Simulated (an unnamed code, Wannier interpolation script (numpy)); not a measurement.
# 1T TiBr2 monolayer: anomalous Hall and Nernst conductivities from Wannier functions, part 2 of 2

How large a transverse current does the Berry curvature of 1T TiBr2 monolayer drive, and how does it follow the filling?

unnamed code; PBE, plane waves, spinors with spin–orbit coupling; Wannier interpolation.

So far. Step 5 (Topological invariants): The lowest 26 bands and the next ones touch, or come too close for this mesh to tell, so no index of the whole zone is read. Step 6 (Wannier functions): The run wrote the overlaps, projections and energies for the next step.

## Step 7: Sums over the zone

Level of this step: Wannier interpolation of PBE plane-wave DFT on spinors with spin-orbit coupling, norm-conserving fully relativistic potentials; rigid bands, intrinsic parts; majority spin along the axis (Wannier interpolation script (numpy)).

The Berry curvature peaks sharply where spin–orbit coupling splits states near the Fermi energy, so the sum is repeated on finer meshes, and a temperature smooths the occupation step.

A script picks the subspace from the projections, lowers the spread by a short descent, and takes spin and orbital operators from the orthonormalised projections. Pairs of states closer than 0.02 eV are damped in the spin and orbital sums (the key broadening serves the optics alone). Meshes are rounded to multiples of the Wannier mesh, and the results are averaged over the point group, which imposes its zeros and equalities. The tops of the windows are set anew from the energies on the Wannier mesh. The cell holds 16.2 Å along the normal, vacuum included. Logs give S/cm of that cell; tables and results give the sheet's conductance, and components with a current or field along the normal have no meaning. The axis is that of the majority spin, which the programs print as a positive magnetization.

berry.in reads:

```
seed = w
model = projections
fermi_energy = 0.72160
temperature = 300
threads = 4
electrons = 18
moments = -0.000 0.000 1.412  0.000 0.000 0.029  0.000 0.000 0.029
meshes = 52 52 1  108 108 1  160 160 1
reduce_mesh = true
outer_window = -16.64 10.80
frozen_window = -16.64 2.89
subspace_iterations = 15
spread_steps = 150
start = atomic
broadening = 0.1
plane = -0.5 -0.5 -0.0  1 0 0  0 1 0
plane_points = 61
node_window = 0.2
node_mesh = 14
tight_binding_limit = true
bands_file = bands.tsv
path = 0 0 0  0.5 -0 0  0.33333333 0.33333333 0  0 0 0
check_window = 1.5
```

Launch:

```console
python berry.py berry.in
```

Log:

```text
Wannier interpolation of Berry-phase quantities

 bands 62, functions 28, k-points 16 (4 4 1), neighbours 8
 states in the outer window: 50 to 53; frozen: 23 to 27
 subspace: Omega_I = 33.5560 A^2 after 15 iterations; least singular value of the projections 4.01e-01; spread descent 150 steps; share on the trial orbitals 0.9866
 total spread 39.1372 A^2
   n      centre (A)                     spread (A^2)
   1   -0.0001    0.0000    8.1150     3.5342
   2    0.0000    0.0000    8.1150     3.2099
   3   -0.0001    0.0000    8.1150     1.1854
   4    0.0000    0.0000    8.1150     1.6424
   5    0.0000    0.0000    8.1150     1.1506
   6    0.0000    0.0000    8.1150     1.2827
[...]
sums are averaged over 12 operations of the point group (6 with time reversal)
 Fermi level of the model for 18 electrons at 300 K: 0.7220 eV (+0 meV from the typed one)

 bands on the path within 1.5 eV of the Fermi level: miss against the run's own, r.m.s. 8.8 meV, largest 57 meV (555 levels)
 model ready after 3 s

 anomalous Hall conductivity at the Fermi level (S/cm)
   mesh            T = 0: yz          zx          xy    |  T: yz          zx          xy       seconds   points summed
   52   52    1          0.0         0.0       129.3  |         0.0         0.0       123.2       1.2      2704
  108  108    1          0.0         0.0       125.9  |         0.0         0.0       115.9       0.6      1200
  160  160    1          0.0         0.0       115.5  |         0.0         0.0       116.1       1.1      2464
 mesh 52 52 1: spin Hall z:xy x:yz y:zx     -55.9      -0.1       1.2; orbital    -145.2     -92.9     -40.9; Nernst   0.000   0.000   0.301
 mesh 108 108 1: spin Hall z:xy x:yz y:zx     -53.6      -0.1       1.1; orbital    -128.5     -92.9     -47.2; Nernst   0.000   0.000   0.283
 mesh 160 160 1: spin Hall z:xy x:yz y:zx     -53.5      -0.1       1.1; orbital    -128.4     -92.9     -47.2; Nernst   0.000   0.000   0.303
 without the off-diagonal position elements, mesh 108 108 1, at T:         0.0         0.0       116.1
 largest part removed by the averaging on the shifted mesh 52 52 1 (noise of model and mesh): ahc 0, shc 0, ohc 11

 at the Fermi level, T = 300 K: states below 18.000, density of states 2.428 /eV a cell
 anomalous Nernst conductivity yz zx xy (A/(m K)):     0.000     0.000     0.303
 plasma energies xx yy zz (eV):    1.423    1.423    0.000
 spin moment of the model (muB):    0.000    0.000    1.958
 orbital moment about the atoms (muB):   0.0000   0.0000  -0.0340
 spin Hall conductivity ((hbar/e) S/cm); rows current, columns field
   x         4.1        0.0        0.0
             0.0       -4.1       -0.1
             0.0       -1.1        0.0
   y         0.0       -4.1        0.1
            -4.1        0.0        0.0
             1.1        0.0        0.0
   z         0.0      -53.5        0.0
            53.5        0.0        0.0
             0.0        0.0        0.0
 orbital (atom-centred) Hall conductivity ((hbar/e) S/cm); rows current, columns field
   x      -218.2        0.0        0.0
             0.0      218.2      -92.9
             0.0       47.2        0.0
   y         0.0      218.2       92.9
           218.2        0.0        0.0
           -47.2        0.0        0.0
   z         0.0     -128.4        0.0
           128.4        0.0        0.0
             0.0        0.0        0.0
[...]
curvature map on 61 x 61 points: largest |Omega| x y z (A^2)        0.3        0.4      424.5

 touching points of neighbouring bands within 0.2 eV: 0 found (0 s; the search isn't exhaustive)
    k (fractional)              lower band  E-EF (eV)  Chern number

 done after 8 s
```

Wall time 8.5 s (4 threads of Arm Neoverse V1, shared host); peak memory 0.14 GiB.

The model follows the run's bands within 1.5 eV of the Fermi energy to 8.8 meV r.m.s. and 57 meV at worst, inside the 50 and 400 meV that were set as limits.

Wannier model against the run's bands. The electronic bands at the labelled points (eV, zero at the Fermi level of the self-consistent run; # counts the bands kept):

```tsv
point	#10	#11	#12	#13	#14	#15	#16	#17
Γ	-3.20	-3.18	-0.66	-0.66	-0.52	1.11	1.19	1.19
0.53 of the way	-3.91	-3.83	-0.99	-0.14	-0.02	0.66	1.14	1.33
M	-4.25	-4.19	-1.26	0.15	0.28	0.32	1.46	1.81
0.53 of the way	-4.60	-4.57	-0.75	0.07	0.16	0.86	1.32	1.74
K	-4.70	-4.65	-0.15	-0.14	-0.09	1.47	1.48	1.66
0.53 of the way	-4.03	-3.98	-0.59	-0.55	0.09	1.11	1.14	1.16
Γ	-3.20	-3.18	-0.66	-0.66	-0.52	1.11	1.19	1.19
```

The same for DFT:

```tsv
point	#10	#11	#12	#13	#14	#15	#16	#17
Γ	-3.20	-3.18	-0.66	-0.66	-0.52	1.11	1.19	1.19
M	-4.25	-4.19	-1.26	0.15	0.28	0.32	1.46	1.81
K	-4.70	-4.66	-0.16	-0.13	-0.09	1.46	1.48	1.63
Γ	-3.20	-3.18	-0.66	-0.66	-0.52	1.11	1.19	1.19
```

On the meshes from coarse to fine the Hall conductance at 300 K reads 0.516, 0.486 and 0.486 e²/h. The last step changes it by under 1 %, so at the Fermi energy the sum has settled for this model.

On the meshes from coarse to fine the spin Hall component z:xy at 300 K reads -0.234, -0.225 and -0.224 (hbar/e) e²/h. The last step changes it by under 1 %, so at the Fermi energy the sum has settled for this model.

T = 300 K, mesh [160, 160, 1]. Table of anomalous Hall conductivity, xy by shift of the Fermi energy, zero at the neutral filling:

```tsv
shift of the Fermi energy (eV)	anomalous Hall conductivity, xy (e²/h)
-1.50	0
-1.35	0
-1.20	0.001
-1.05	0.004
-0.95	0.005
-0.80	0.007
-0.65	-0.173
-0.50	0.051
-0.35	0.119
-0.20	0.141
-0.05	0.538
0.00	0.486
0.05	0.371
0.20	0.111
0.35	-0.001
0.50	-0.002
0.65	-0.002
0.80	-0.003
0.95	-0.002
1.05	0.003
1.20	0.478
1.35	0.876
1.50	-0.185
```

T = 300 K, mesh [160, 160, 1]. The spin Hall conductivity, z:xy by shift of the Fermi energy, zero at the neutral filling:

shift of the Fermi energy (eV), spin Hall conductivity, z:xy ((hbar/e) e²/h) and a bar from the least value:
```
    -1.50      0.002 ##############
    -1.40      0.002 ##############
    -1.30      0.002 ##############
    -1.20      0.002 ##############
    -1.10      0.000 ##############
    -1.00      0.000 ##############
    -0.90     -0.001 #############
    -0.80     -0.002 #############
    -0.65      0.029 ###############
    -0.55      0.000 ##############
    -0.45     -0.041 ###########
    -0.35     -0.059 ##########
    -0.25     -0.080 #########
    -0.15     -0.083 #########
    -0.05     -0.243 
     0.00     -0.224 #
     0.05     -0.177 ####
     0.15     -0.093 ########
     0.25     -0.022 ############
     0.35      0.002 ##############
     0.45      0.000 ##############
     0.55     -0.002 #############
     0.65     -0.002 #############
     0.80     -0.003 #############
     0.90     -0.003 #############
     1.00      0.005 ##############
     1.10      0.061 #################
     1.20      0.108 ###################
     1.30      0.297 ##############################
     1.40     -0.055 ##########
     1.50     -0.001 #############
```

Sign(Ω) log10(1 + |Ω|/Å²), Ω along z of the filled states over k along [1.0, 0.0, 0.0] and k along [0.0, 1.0, 0.0].

Values, 12 rows by 16 columns, each cell a mean:
```
-0.01 -0.01 -0.07 -0.07 -0.06 -0.08 -0.03 -0.01 -0.01 -0.01 -0.07 -0.21 -0.14 -0.23 -0.02 -0.01
-0.04 -0.01 -0.03 -0.05 -0.04 -0.04 -0.05 -0.03 -0.01 -0.02 -0.06 -0.60 -0.59 -0.69 -0.40 -0.07
-0.08 -0.05 -0.07 -0.15 -0.05 -0.03 -0.03 -0.10 -0.11 -0.06 -0.07 -0.14 -0.30 -0.45 -0.45 -0.13
-0.07 -0.04 -0.04 -0.04  0.01  0.01  0.01  0.01 -0.01 -0.04 -0.04 -0.05 -0.09 -0.48 -0.36 -0.14
-0.07 -0.05 -0.04 -0.02  0.02  0.00 -0.01 -0.01  0.00  0.01 -0.02 -0.04 -0.05 -0.07 -0.02 -0.04
-0.01 -0.02 -0.04 -0.06  0.02  0.01 -0.03 -0.07 -0.05 -0.01  0.01 -0.03 -0.12 -0.03 -0.01 -0.01
-0.01 -0.01 -0.03 -0.08 -0.02  0.02 -0.01 -0.05 -0.07 -0.04  0.00  0.01 -0.10 -0.06 -0.02 -0.01
-0.04 -0.02 -0.08 -0.06 -0.04 -0.02  0.02  0.00 -0.01 -0.01  0.01  0.02 -0.02 -0.04 -0.05 -0.07
-0.14 -0.36 -0.49 -0.10 -0.05 -0.04 -0.04 -0.01  0.01  0.02  0.02  0.01 -0.03 -0.04 -0.04 -0.07
-0.13 -0.45 -0.46 -0.31 -0.14 -0.08 -0.06 -0.10 -0.10 -0.03 -0.02 -0.03 -0.09 -0.06 -0.06 -0.08
-0.07 -0.39 -0.69 -0.59 -0.59 -0.06 -0.03 -0.02 -0.03 -0.05 -0.04 -0.04 -0.05 -0.03 -0.01 -0.04
-0.01 -0.02 -0.22 -0.14 -0.20 -0.07 -0.01 -0.01 -0.01 -0.03 -0.08 -0.06 -0.07 -0.07 -0.01 -0.01
```
Columns: k along [1.0, 0.0, 0.0] from -0.5 to 0.5; rows upwards: k along [0.0, 1.0, 0.0] from -0.5 to 0.5.

## Step 8: A check by hand

The log gives 116.1 S/cm for a cell 16.23 Å high. A sheet's conductance is that value times the height: 116.1 S/cm × 16.23×10⁻⁸ cm = 1.884×10⁻⁵ S. One quantum is e²/h = 3.874×10⁻⁵ S, so the sheet carries 0.486 e²/h, whatever the vacuum.

## Step 9: Summary of results

| Item | Value |
| --- | --- |
| state | ferromagnetic |
| anomalous Hall conductivity at 300 K, σ_xy | 0.486 e²/h |
| anomalous Nernst conductivity at 300 K | 0.49 nA/K, in doubt |
| spin Hall conductivity z:xy (spin:current,field) at 300 K | -0.224 (hbar/e) e²/h |
| Wannier functions | 28, miss along the path 8.8 meV r.m.s. near the Fermi energy |

What this shows: At 300 K the intrinsic Hall conductivity of the sheet is 0.486 e²/h. The spin Hall conductivity z:xy is -0.224 (hbar/e) e²/h. Within ±1.0 eV this spin Hall component is largest in size, about -0.24, with the Fermi energy shifted by -0.05 eV, and it changes sign in that range; away from zero shift the mesh wasn't checked. In doubt: the Nernst value (not checked against a second model). A shift of the Fermi energy by ±0.1 eV moves the largest component between 0.271 and 0.538 e²/h, so doping, disorder or another functional can change it much. Leaving out the off-diagonal position elements (the tight-binding limit) moves the Hall vector by 0.12 %. The curvature is concentrated in small spots (up to 424 Å² on the map), which is why the sums need dense meshes. In the results only the spin Hall component with the spin along the moments is given; where spin–orbit splittings are small, it also hangs on the damping of close pairs (0.02 eV here). Only the intrinsic part is computed; wherever there are carriers, scattering adds side-jump and skew parts of either sign. The typed magnetic state was kept; it was not shown to be the lowest, and a real sample may order otherwise. Without a Hubbard U, semilocal functionals describe the d shells of such compounds poorly.

[Logs and program files are shortened in this print: banners, set-up blocks, solver, clock and traceback lines can be left out without a mark of their own.]

[Logs are printed without paths, hosts, clocks, repeated set-up lines and the standing remarks that a program may print on its own settings, such as how far it seeks lower states.]

[Hosts, paths, dates, database ids (printed as entryN), source tags and the programs' standing remarks are cut or masked in the printed files.]

[Where a cell is said to come from a database of computed structures, the database is the Materials Project.]

[Lattice constants of own cells that a recipe calls measured were typed without a cited source.]
